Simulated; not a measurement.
# NaNF6 (built on the sites of a database entry of NaSbF6), mode at Γ of 69.9i cm⁻¹, pattern of space group no. 87: energy from the parent against largest atomic shift, fitted and tested on a withheld row

System: NaNF6 (built on the sites of a database entry of NaSbF6), mode at Γ of 69.9i cm⁻¹, pattern of space group no. 87, 1 Na, 1 N and 6 F in the cell. Cell as run: a = 5.499, b = 5.499, c = 5.499 Å, angles 60.0, 60.0, 60.0°, 8 atoms. From the study “NaNF6 (built on the sites of a database entry of NaSbF6): a soft mode frozen in”.

Method: DFT PBEsol, scalar-relativistic, plane waves, PAW. Settings shared by all rows: cutoff 420 eV, 6×6×6 k-mesh. Each path keeps the symmetry of its pattern, so a lower phase may lie along a pattern not tried. The starting cell was built on a prototype and not taken from a measurement, so the phase need not exist.

Computed values, one withheld:

| largest atomic shift (Å) | energy from the parent (meV/atom) |
| --- | --- |
| 0 | 0.00 |
| 0.04 | -0.14 |
| 0.08 | -0.52 |
| 0.14 | -1.44 |
| 0.22 | -2.77 |
| 0.32 | ? |
| 0.45 | 3.74 |
| 0.6 | 28.38 |

**Question.** Fit the rows given and predict the energy from the parent at largest atomic shift = 0.32 Å.

**Law.** Measured from the parent, where it is zero, the energy is expanded in even powers of the amplitude, as for a mode whose two signs are alike. In symbols, E = c2 u² + c4 u⁴ + c6 u⁶, with energy from the parent in meV/atom.

**Fit.** Least squares on 6 rows gives c2 = -84.4928, c4 = 578.886 and c6 = -347.786.

| largest atomic shift (Å) | computed | fit | computed − fit |
| --- | --- | --- | --- |
| 0.04 | -0.14 | -0.134 | -0.006 |
| 0.08 | -0.52 | -0.517 | -0.003 |
| 0.14 | -1.44 | -1.436 | -0.004 |
| 0.22 | -2.77 | -2.773 | 0.003 |
| 0.45 | 3.74 | 3.740 | 0.000 |
| 0.6 | 28.38 | 28.380 | 0.000 |

The quadratic term is negative, so the parent is unstable along this mode; the fit's minimum lies at u = 0.28 Å, 3.23 meV/atom down.

**Prediction.** At largest atomic shift = 0.32 Å the law predicts -2.955 meV/atom. The computed value is -2.94 meV/atom, 0.015 above the prediction. The row lies between fitted rows, so this is an interpolation. The miss is 4.5 times the rms residual of the fit, 0.003.

Measured cost of this study's runs, whether or not they are used above (PBEsol, NaNF6, 8 atoms, cutoff 420 eV), all on 8 threads of Arm Neoverse V2, shared host:

| run | k-mesh | q-mesh | runs | wall time |
| --- | --- | --- | --- | --- |
| SCF | 4×4×4 | – | 1 | 0.93 s |
| cell relaxation | 6×6×6 | – | 3 | 1.4 to 6 s each |
| SCF | 6×6×6 | – | 9 | 0.68 to 1.6 s each |
| DFPT phonons | 6×6×6 | – | 1 | 45 s |
| DFPT phonons | 6×6×6 | 2×2×2 | 1 | 60 s |

[Hosts, paths, dates, database ids (printed as entryN), source tags and the programs' standing remarks are cut or masked in the printed files.]
